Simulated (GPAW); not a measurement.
**Work function of H/Ni(110) at several levels**

Aim: the work function of both faces of H/Ni(110), and its spread over functionals and bases.

Method: GPAW, PAW setups; slab in vacuum, relaxation, in the first sound run; inputs show where later runs differ, in GPAW 26.7.0.

## (1) Starting point

The cell holds 6 atoms: 5 Ni and 1 H. Cell: a = 3.520 Å, b = 2.489 Å, c = 20.528 Å, α = 90.0°, β = 90.0°, γ = 90.0°. Vacuum lies along c.

## (2) Relaxation

The atoms are relaxed first, since the surface dipole, and with it the work function, follows the positions of the outer layers. The lowest 3 atoms are held at bulk positions and keep their forces.

Input file run.py:

```python
import json
import numpy as np
from ase import Atoms
from ase.constraints import FixAtoms
from ase.optimize import BFGS
from gpaw import GPAW, PW

slab = Atoms(
    ['Ni', 'Ni', 'Ni', 'Ni', 'Ni', 'H'],
    positions=[
        [0.00000, 0.00000, 7.00000],
        [1.76000, 1.24451, 8.24451],
        [0.00000, 0.00000, 9.48902],
        [1.76000, 1.24451, 10.73352],
        [0.00000, 0.00000, 11.97803],
        [0.00000, 0.00000, 13.52803]],
    cell=[[3.52, 0.0, 0.0], [0.0, 2.48902, 0.0], [0.0, 0.0, 20.52803]],
    pbc=[True, True, False],
    magmoms=[0.7, 0.7, 0.7, 0.7, 0.7, 0.0])

slab.calc = GPAW(mode=PW(500), xc='PBE', kpts={'size': (9, 13, 1), 'gamma': True},
                 occupations={'name': 'fermi-dirac', 'width': 0.1}, nbands='160%',
                 convergence={'density': 1e-05}, maxiter=200,
                 poissonsolver={'dipolelayer': 'xy'},
                 symmetry={'tolerance': 1e-3, 'extra_ids': [1, 1, 1, 0, 0, 0]}, txt='slab.txt')
result = {}
slab.set_constraint(FixAtoms([0, 1, 2]))
path = []
opt = BFGS(slab, maxstep=0.2)
opt.attach(lambda: path.append((slab.get_potential_energy(), slab.positions.tolist(), slab.get_forces().tolist())))
result['relaxed'] = bool(opt.run(fmax=0.03, steps=40))
result['path'] = path
energy = slab.get_potential_energy()
fermi = slab.calc.get_fermi_level()
v = slab.calc.get_electrostatic_potential().mean((0, 1)) - fermi
n = slab.calc.get_pseudo_density().mean((0, 1))
L = slab.cell[2, 2]
z = np.arange(len(v)) * L / len(v)
low, high = slab.positions[:, 2].min(), slab.positions[:, 2].max()
below, above = np.interp([low - 4.8, high + 4.8], z, v)
slopes = [np.interp(x, z, np.gradient(v, z)) for x in (low - 4.8, high + 4.8)]
eps = np.array([[slab.calc.get_eigenvalues(k, s) for k in range(len(slab.calc.get_ibz_k_points()))]
                for s in range(slab.calc.get_number_of_spins())]) - fermi
top, bottom = eps[eps < 0].max(), eps[eps > 0].min()
dipole = slab.get_dipole_moment()[2]
print(f'energy {energy:.4f} eV, Fermi level {fermi:.4f} eV, dipole {dipole:.5f} e A')
print(f'potential 4.8 A off the faces, from the Fermi level: lower {below:.4f} eV, upper {above:.4f} eV')
print(f'slope of the potential there: lower {slopes[0]:.5f}, upper {slopes[1]:.5f} eV/A')
print(f'nearest levels on the mesh: {top:.4f} and {bottom:.4f} eV')
print('magnetic moment', round(slab.get_magnetic_moment(), 3))
result.update(energy=energy, fermi=fermi, dipole=dipole, below=below, above=above, slopes=slopes, edges=[top, bottom],
              z=z.tolist(), v=v.tolist(), n=n.tolist(), positions=slab.positions.tolist(),
              forces=slab.get_forces(apply_constraint=False).tolist(), moments=slab.get_magnetic_moments().tolist())
json.dump(result, open('result.json', 'w'))
```

Run with:

```bash
> OMP_NUM_THREADS=1 OPENBLAS_NUM_THREADS=1 python run.py
```

Output:

```text
Step          Energy          fmax
BFGS:    0      -37.118723        0.874959
BFGS:    1      -37.135421        0.674438
BFGS:    2      -37.156014        0.426155
BFGS:    3      -37.158837        0.257281
BFGS:    4      -37.163616        0.153557
BFGS:    5      -37.166264        0.142056
BFGS:    6      -37.166818        0.076625
BFGS:    7      -37.166968        0.051428
BFGS:    8      -37.167139        0.065130
BFGS:    9      -37.167508        0.090565
BFGS:   10      -37.167902        0.078400
BFGS:   11      -37.168100        0.031342
BFGS:   12      -37.168133        0.006712
energy -37.0243 eV, Fermi level -0.9468 eV, dipole -0.06148 e A
potential 4.8 A off the faces, from the Fermi level: lower 4.5573 eV, upper 5.8248 eV
slope of the potential there: lower -0.00054, upper -0.00008 eV/A
nearest levels on the mesh: -0.0001 and 0.0012 eV
magnetic moment 2.926
```

The job ended after 4.9 h (1 thread of Arm Neoverse N1, shared host; peak memory 0.6 GiB).

Step by step:

| step | energy less that of the first step (eV) | largest force (eV/Å) |
| --- | --- | --- |
| 1 | 0.0000 | 0.8750 |
| 2 | -0.0168 | 0.6744 |
| 3 | -0.0379 | 0.4262 |
| 4 | -0.0407 | 0.2573 |
| 5 | -0.0457 | 0.1536 |
| 6 | -0.0486 | 0.1421 |
| 7 | -0.0493 | 0.0766 |
| 8 | -0.0495 | 0.0514 |
| 9 | -0.0497 | 0.0651 |
| 10 | -0.0501 | 0.0906 |
| 11 | -0.0506 | 0.0784 |
| 12 | -0.0509 | 0.0313 |
| 13 | -0.0509 | 0.0067 |

The atoms that moved most (Å):

| atom | dx | dy | dz | length |
| --- | --- | --- | --- | --- |
| H6 | 0.000 | 0.000 | -0.094 | 0.094 |
| Ni4 | 0.000 | 0.000 | 0.053 | 0.053 |
| Ni5 | 0.000 | 0.000 | -0.014 | 0.014 |

The relaxed structure:

```cif
data_structure
_symmetry_space_group_name_H-M 'P 1'
_symmetry_Int_Tables_number 1
_cell_length_a 3.5200
_cell_length_b 2.4890
_cell_length_c 20.5280
_cell_angle_alpha 90.000
_cell_angle_beta 90.000
_cell_angle_gamma 90.000
_cell_volume 179.85
loop_
_atom_site_label
_atom_site_type_symbol
_atom_site_fract_x
_atom_site_fract_y
_atom_site_fract_z
_atom_site_occupancy
Ni1 Ni 0.00000 0.00000 0.34100 1
Ni2 Ni 0.50000 0.50000 0.40162 1
Ni3 Ni 0.00000 0.00000 0.46225 1
Ni4 Ni 0.50000 0.50000 0.52547 1
Ni5 Ni 0.00000 0.00000 0.58281 1
H6 H 0.00000 0.00000 0.65440 1
```

Numbers from this step:

- dipole along the normal: -0.06148 e·Å
- levels nearest the Fermi level on the mesh: -1.10e-4, 0.001214 eV from the Fermi level
- upper work function: 5.825 eV
- lower work function: 4.557 eV
- site moments: 0.8181, 0.6942, 0.5935, 0.6369, 0.3797, -0.009696 μB
- sum of the site moments: 3.113 μB

The electrostatic potential energy of an electron (without an applied field's), less the Fermi level, planar mean oscillates, so the rows of the table below give means over windows of 1.24 Å about each position, cut where the curve ends. Its maxima inside the range that stand out by 2 % of the span (Å: eV): 7.6: -5.84, 8.8: -6.10, 10.2: -5.27, 11.4: -7.00, 13.1: 3.47, 17.5: 5.82. Its minima: 7.0: -10.4, 8.3: -11.0, 9.5: -10.9, 10.8: -11.1, 11.9: -10.5, 13.4: 2.71.

Electrostatic potential energy of an electron (without an applied field's), less the Fermi level, planar mean against z; means over each step:

| z (Å) | electrostatic potential energy of an electron (without an applied field's), less the Fermi level, planar mean (eV) |
| --- | --- |
| 0.62 | 4.65 |
| 1.86 | 4.56 |
| 3.10 | 4.56 |
| 4.34 | 4.51 |
| 5.58 | 3.45 |
| 6.82 | -6.38 |
| 8.06 | -8.44 |
| 9.30 | -8.41 |
| 10.54 | -8.27 |
| 11.78 | -8.20 |
| 13.02 | 1.96 |
| 14.26 | 5.26 |
| 15.50 | 5.81 |
| 16.74 | 5.82 |
| 17.98 | 5.82 |
| 19.22 | 5.82 |

The pseudo valence density, planar mean oscillates, so the rows of the table below give means over windows of 1.24 Å about each position, cut where the curve ends. Its maxima inside the range that stand out by 2 % of the span (Å: e/Å³): 7.0: 2.39, 8.2: 2.37, 9.5: 2.44, 10.8: 2.41, 12.0: 2.40. Its minima: 7.6: 0.643, 8.9: 0.671, 10.1: 0.602, 11.4: 0.740.

Pseudo valence density, planar mean against z; means over each step:

| z (Å) | pseudo valence density, planar mean (e/Å³) |
| --- | --- |
| 3.10 | 7.9e-5 |
| 4.34 | 0.00172 |
| 5.58 | 0.0447 |
| 6.82 | 1.31 |
| 8.06 | 1.46 |
| 9.30 | 1.47 |
| 10.54 | 1.43 |
| 11.78 | 1.47 |
| 13.02 | 0.236 |
| 14.26 | 0.0296 |
| 15.50 | 6.7e-4 |
| 16.74 | 1.3e-5 |

Site moment by atom:

| atom | site moment (μB) |
| --- | --- |
| Ni1 | 0.818 |
| Ni2 | 0.694 |
| Ni3 | 0.593 |
| Ni4 | 0.637 |
| Ni5 | 0.380 |
| H6 | -0.010 |

The relaxation lowered the energy of the cell by 0.0509 eV (energies extrapolated to zero smearing; the optimiser's log prints free energies). The largest force left on a free atom is 0.0067 eV/Å.

## (3) The slab's potential

The work function is the vacuum plateau of the electrostatic potential less the Fermi level; a dipole layer lets the two faces have plateaus of their own.

This step: GPAW, PAW setups; slab in vacuum (GPAW 26.7.0).

Changes to run.py since step 2:

```diff
@@ -3,4 +3,2 @@
 from ase import Atoms
-from ase.constraints import FixAtoms
-from ase.optimize import BFGS
 from gpaw import GPAW, PW
@@ -13,5 +11,5 @@
         [0.00000, 0.00000, 9.48902],
-        [1.76000, 1.24451, 10.73352],
-        [0.00000, 0.00000, 11.97803],
-        [0.00000, 0.00000, 13.52803]],
+        [1.76000, 1.24451, 10.78686],
+        [-0.00000, 0.00000, 11.96390],
+        [-0.00000, -0.00000, 13.43360]],
     cell=[[3.52, 0.0, 0.0], [0.0, 2.48902, 0.0], [0.0, 0.0, 20.52803]],
@@ -24,10 +22,4 @@
                  poissonsolver={'dipolelayer': 'xy'},
-                 symmetry={'tolerance': 1e-3, 'extra_ids': [1, 1, 1, 0, 0, 0]}, txt='slab.txt')
+                 symmetry={'tolerance': 1e-3}, txt='slab.txt')
 result = {}
-slab.set_constraint(FixAtoms([0, 1, 2]))
-path = []
-opt = BFGS(slab, maxstep=0.2)
-opt.attach(lambda: path.append((slab.get_potential_energy(), slab.positions.tolist(), slab.get_forces().tolist())))
-result['relaxed'] = bool(opt.run(fmax=0.03, steps=40))
-result['path'] = path
 energy = slab.get_potential_energy()
```

Output:

```text
energy -37.0243 eV, Fermi level -0.9467 eV, dipole -0.06151 e A
potential 4.8 A off the faces, from the Fermi level: lower 4.5573 eV, upper 5.8246 eV
slope of the potential there: lower -0.00053, upper -0.00009 eV/A
nearest levels on the mesh: -0.0001 and 0.0011 eV
magnetic moment 2.926
```

Wall time 33 min (1 thread); peak memory 0.59 GiB.

This step gave:

| Quantity | Value |
| --- | --- |
| dipole along the normal | -0.06151 e·Å |
| levels nearest the Fermi level on the mesh | -8.64e-5, 0.001098 eV from the Fermi level |
| site moments | 0.8181, 0.6942, 0.5934, 0.6370, 0.3800, -0.009711 μB |

The electrostatic potential energy of an electron (without an applied field's), less the Fermi level, planar mean oscillates, so the rows of the table below give means over windows of 1.24 Å about each position, cut where the curve ends. Its maxima inside the range that stand out by 2 % of the span (Å: eV): 7.6: -5.84, 8.8: -6.10, 10.2: -5.27, 11.4: -7.00, 13.1: 3.47, 17.3: 5.82. Its minima: 7.0: -10.4, 8.3: -11.0, 9.5: -10.9, 10.8: -11.1, 11.9: -10.5, 13.4: 2.71.

Table of electrostatic potential energy of an electron (without an applied field's), less the Fermi level, planar mean by z; means over each step:

(Unchanged from step 2.)

The pseudo valence density, planar mean oscillates, so the rows of the table below give means over windows of 1.24 Å about each position, cut where the curve ends. Its maxima inside the range that stand out by 2 % of the span (Å: e/Å³): 7.0: 2.39, 8.2: 2.37, 9.5: 2.44, 10.8: 2.41, 12.0: 2.40. Its minima: 7.6: 0.643, 8.9: 0.671, 10.1: 0.602, 11.4: 0.740.

The pseudo valence density, planar mean by z; means over each step:

z (Å), pseudo valence density, planar mean (e/Å³) and a bar:
```
     3.10       0.00 
     4.34       0.00 
     5.58       0.04 #
     6.82       1.31 ###########################
     8.06       1.46 ##############################
     9.30       1.47 ##############################
    10.54       1.43 #############################
    11.78       1.47 ##############################
    13.02       0.24 #####
    14.26       0.03 #
    15.50       0.00 
    16.74       0.00
```

Force by atom:

| atom | x (eV/Å) | y (eV/Å) | z (eV/Å) | size |
| --- | --- | --- | --- | --- |
| Ni1 | 0.000 | 0.000 | 0.460 | 0.460 |
| Ni2 | 0.000 | 0.000 | -0.408 | 0.408 |
| Ni3 | 0.000 | 0.000 | -0.052 | 0.052 |
| Ni4 | 0.000 | 0.000 | 0.000 | 0.000 |
| Ni5 | 0.000 | 0.000 | -0.006 | 0.006 |
| H6 | 0.000 | 0.000 | 0.007 | 0.007 |

The potential is flat to 5.3e-4 eV/Å where it is read, so the vacuum is wide enough.

## (4) Self-consistent run: xc = "RPBE"

The same geometry under RPBE, to see how far the functional moves the levels against the vacuum.

Changes to run.py since step 3:

```diff
@@ -18,3 +18,3 @@
 
-slab.calc = GPAW(mode=PW(500), xc='PBE', kpts={'size': (9, 13, 1), 'gamma': True},
+slab.calc = GPAW(mode=PW(500), xc='RPBE', kpts={'size': (9, 13, 1), 'gamma': True},
                  occupations={'name': 'fermi-dirac', 'width': 0.1}, nbands='160%',
```

Output:

```text
energy -34.6895 eV, Fermi level -0.8230 eV, dipole -0.06753 e A
potential 4.8 A off the faces, from the Fermi level: lower 4.3811 eV, upper 5.7728 eV
slope of the potential there: lower -0.00062, upper -0.00009 eV/A
nearest levels on the mesh: -0.0039 and 0.0033 eV
magnetic moment 2.957
```

Elapsed: 29 min, on 1 thread; peak memory 0.59 GiB.

Numbers from this step:

* dipole along the normal: -0.06753 e·Å
* levels nearest the Fermi level on the mesh: -0.003902, 0.003350 eV from the Fermi level
* upper work function: 5.773 eV
* lower work function: 4.381 eV
* site moments: 0.8245, 0.7033, 0.6013, 0.6501, 0.3913, -0.01013 μB
* sum of the site moments: 3.160 μB

The electrostatic potential energy of an electron (without an applied field's), less the Fermi level, planar mean oscillates, so the rows of the table below give means over windows of 1.24 Å about each position, cut where the curve ends. Its maxima inside the range that stand out by 2 % of the span (Å: eV): 7.6: -6.00, 8.8: -6.26, 10.2: -5.43, 11.4: -7.16, 13.1: 3.37, 17.5: 5.77. Its minima: 7.0: -10.6, 8.3: -11.2, 9.5: -11.1, 10.8: -11.3, 11.9: -10.6, 13.4: 2.64.

Electrostatic potential energy of an electron (without an applied field's), less the Fermi level, planar mean against z; means over each step:

z (Å), electrostatic potential energy of an electron (without an applied field's), less the Fermi level, planar mean (eV) and a bar from the least value:
```
     0.62        4.5 ###########################
     1.86        4.4 ###########################
     3.10        4.4 ###########################
     4.34        4.3 ###########################
     5.58        3.3 #########################
     6.82       -6.5 ####
     8.06       -8.6 
     9.30       -8.6 
    10.54       -8.4 
    11.78       -8.4 
    13.02        1.9 ######################
    14.26        5.2 #############################
    15.50        5.8 ##############################
    16.74        5.8 ##############################
    17.98        5.8 ##############################
    19.22        5.8 ##############################
```

The pseudo valence density, planar mean oscillates, so the rows of the table below give means over windows of 1.24 Å about each position, cut where the curve ends. Its maxima inside the range that stand out by 2 % of the span (Å: e/Å³): 7.0: 2.39, 8.2: 2.37, 9.5: 2.44, 10.8: 2.42, 12.0: 2.40. Its minima: 7.6: 0.641, 8.9: 0.670, 10.1: 0.601, 11.4: 0.739.

The pseudo valence density, planar mean by z; means over each step:

| z (Å) | pseudo valence density, planar mean (e/Å³) |
| --- | --- |
| 3.10 | 9.0e-5 |
| 4.34 | 0.00174 |
| 5.58 | 0.0445 |
| 6.82 | 1.31 |
| 8.06 | 1.46 |
| 9.30 | 1.47 |
| 10.54 | 1.43 |
| 11.78 | 1.47 |
| 13.02 | 0.236 |
| 14.26 | 0.0297 |
| 15.50 | 6.9e-4 |
| 16.74 | 1.4e-5 |

Site moment by atom:

| atom | site moment (μB) |
| --- | --- |
| Ni1 | 0.825 |
| Ni2 | 0.703 |
| Ni3 | 0.601 |
| Ni4 | 0.650 |
| Ni5 | 0.391 |
| H6 | -0.010 |

Force by atom:

| atom | x (eV/Å) | y (eV/Å) | z (eV/Å) | size |
| --- | --- | --- | --- | --- |
| Ni1 | 0.000 | 0.000 | 0.181 | 0.181 |
| Ni2 | 0.000 | 0.000 | -0.457 | 0.457 |
| Ni3 | 0.000 | 0.000 | -0.045 | 0.045 |
| Ni4 | 0.000 | 0.000 | 0.026 | 0.026 |
| Ni5 | 0.000 | 0.000 | 0.170 | 0.170 |
| H6 | 0.000 | 0.000 | 0.123 | 0.123 |

The upper face's work function is 5.773 eV, against 5.825 eV in the first plane-wave PBE run at this geometry.

## (5) Self-consistent run: xc = "LDA"

The same geometry under LDA, to see how far the functional moves the levels against the vacuum.

Changes to run.py since step 4:

```diff
@@ -18,3 +18,3 @@
 
-slab.calc = GPAW(mode=PW(500), xc='RPBE', kpts={'size': (9, 13, 1), 'gamma': True},
+slab.calc = GPAW(mode=PW(500), xc='LDA', kpts={'size': (9, 13, 1), 'gamma': True},
                  occupations={'name': 'fermi-dirac', 'width': 0.1}, nbands='160%',
```

Output:

```text
energy -42.0756 eV, Fermi level -1.2509 eV, dipole -0.04788 e A
potential 4.8 A off the faces, from the Fermi level: lower 4.9339 eV, upper 5.9196 eV
slope of the potential there: lower -0.00042, upper -0.00009 eV/A
nearest levels on the mesh: -0.0020 and 0.0042 eV
magnetic moment 2.786
```

Elapsed: 33 min, on 1 thread; peak memory 0.58 GiB.

This step gave:

| Item | Value |
| --- | --- |
| dipole along the normal | -0.04788 e·Å |
| levels nearest the Fermi level on the mesh | -0.001961, 0.004232 eV from the Fermi level |
| upper work function | 5.920 eV |
| lower work function | 4.934 eV |
| site moments | 0.7868, 0.6584, 0.5580, 0.5857, 0.3350, -0.007276 μB |
| sum of the site moments | 2.917 μB |

The upper face's work function is 5.920 eV, against 5.825 eV in the first plane-wave PBE run at this geometry.

## (6) OptPBE vdW: xc = "optPBE-vdW"

The same geometry under optPBE-vdW, to see how far the functional moves the levels against the vacuum (the van der Waals functionals take revPBE setups).

Changes to run.py since step 5:

```diff
@@ -18,3 +18,3 @@
 
-slab.calc = GPAW(mode=PW(500), xc='LDA', kpts={'size': (9, 13, 1), 'gamma': True},
+slab.calc = GPAW(mode=PW(500), xc='optPBE-vdW', kpts={'size': (9, 13, 1), 'gamma': True},
                  occupations={'name': 'fermi-dirac', 'width': 0.1}, nbands='160%',
```

Output:

```text
energy -88.3367 eV, Fermi level -1.0969 eV, dipole -0.06409 e A
potential 4.8 A off the faces, from the Fermi level: lower 4.7561 eV, upper 6.0767 eV
slope of the potential there: lower -0.00083, upper -0.00008 eV/A
nearest levels on the mesh: -0.0005 and 0.0048 eV
magnetic moment 2.775
```

It took 35 min on 1 thread; peak memory 0.76 GiB.

Numbers from this step:

```
dipole along the normal                    : -0.06409 e·Å
levels nearest the Fermi level on the mesh : -5.36e-4, 0.004760 eV from the Fermi level
upper work function                        : 6.077 eV
lower work function                        : 4.756 eV
site moments                               : 0.7868, 0.6629, 0.5603, 0.5959, 0.3406, -0.008389 μB
sum of the site moments                    : 2.938 μB
```

The electrostatic potential energy of an electron (without an applied field's), less the Fermi level, planar mean oscillates, so the rows of the table below give means over windows of 1.24 Å about each position, cut where the curve ends. Its maxima inside the range that stand out by 2 % of the span (Å: eV): 7.6: -5.82, 8.8: -6.08, 10.2: -5.27, 11.4: -6.97, 13.1: 3.51, 17.5: 6.08. Its minima: 7.0: -10.4, 8.3: -11.0, 9.5: -10.9, 10.8: -11.1, 11.9: -10.4, 13.4: 2.82.

Table of electrostatic potential energy of an electron (without an applied field's), less the Fermi level, planar mean by z; means over each step:

z (Å), electrostatic potential energy of an electron (without an applied field's), less the Fermi level, planar mean (eV) and a bar from the least value:
```
     0.62        4.9 ###########################
     1.86        4.8 ###########################
     3.10        4.8 ###########################
     4.34        4.7 ###########################
     5.58        3.6 #########################
     6.82       -6.3 ####
     8.06       -8.4 
     9.30       -8.4 
    10.54       -8.2 
    11.78       -8.2 #
    13.02        2.0 ######################
    14.26        5.5 #############################
    15.50        6.1 ##############################
    16.74        6.1 ##############################
    17.98        6.1 ##############################
    19.22        6.1 ##############################
```

The upper face's work function is 6.077 eV, against 5.825 eV in the first plane-wave PBE run at this geometry.

## (7) Self-consistent run: xc = "revPBE"

The same geometry under revPBE, to see how far the functional moves the levels against the vacuum.

Changes to run.py since step 6:

```diff
@@ -18,3 +18,3 @@
 
-slab.calc = GPAW(mode=PW(500), xc='optPBE-vdW', kpts={'size': (9, 13, 1), 'gamma': True},
+slab.calc = GPAW(mode=PW(500), xc='revPBE', kpts={'size': (9, 13, 1), 'gamma': True},
                  occupations={'name': 'fermi-dirac', 'width': 0.1}, nbands='160%',
```

Output:

```text
energy -35.1055 eV, Fermi level -0.8426 eV, dipole -0.06601 e A
potential 4.8 A off the faces, from the Fermi level: lower 4.4037 eV, upper 5.7639 eV
slope of the potential there: lower -0.00059, upper -0.00009 eV/A
nearest levels on the mesh: -0.0036 and 0.0022 eV
magnetic moment 2.949
```

Run time: 33 min. Hardware: 1 thread; peak memory 0.59 GiB.

Numbers from this step:

| Quantity | Value |
| --- | --- |
| dipole along the normal | -0.06601 e·Å |
| levels nearest the Fermi level on the mesh | -0.003648, 0.002240 eV from the Fermi level |
| upper work function | 5.764 eV |
| lower work function | 4.404 eV |
| site moments | 0.8227, 0.7008, 0.5992, 0.6467, 0.3881, -0.01000 μB |
| sum of the site moments | 3.147 μB |

The upper face's work function is 5.764 eV, against 5.825 eV in the first plane-wave PBE run at this geometry.

(Continued in part 2 of 2.)

[Logs are printed without paths, hosts, clocks, repeated set-up lines and the standing remarks that a program may print on its own settings, such as how far it seeks lower states.]

[Hosts, paths, dates, database ids (printed as entryN), source tags and the programs' standing remarks are cut or masked in the printed files.]
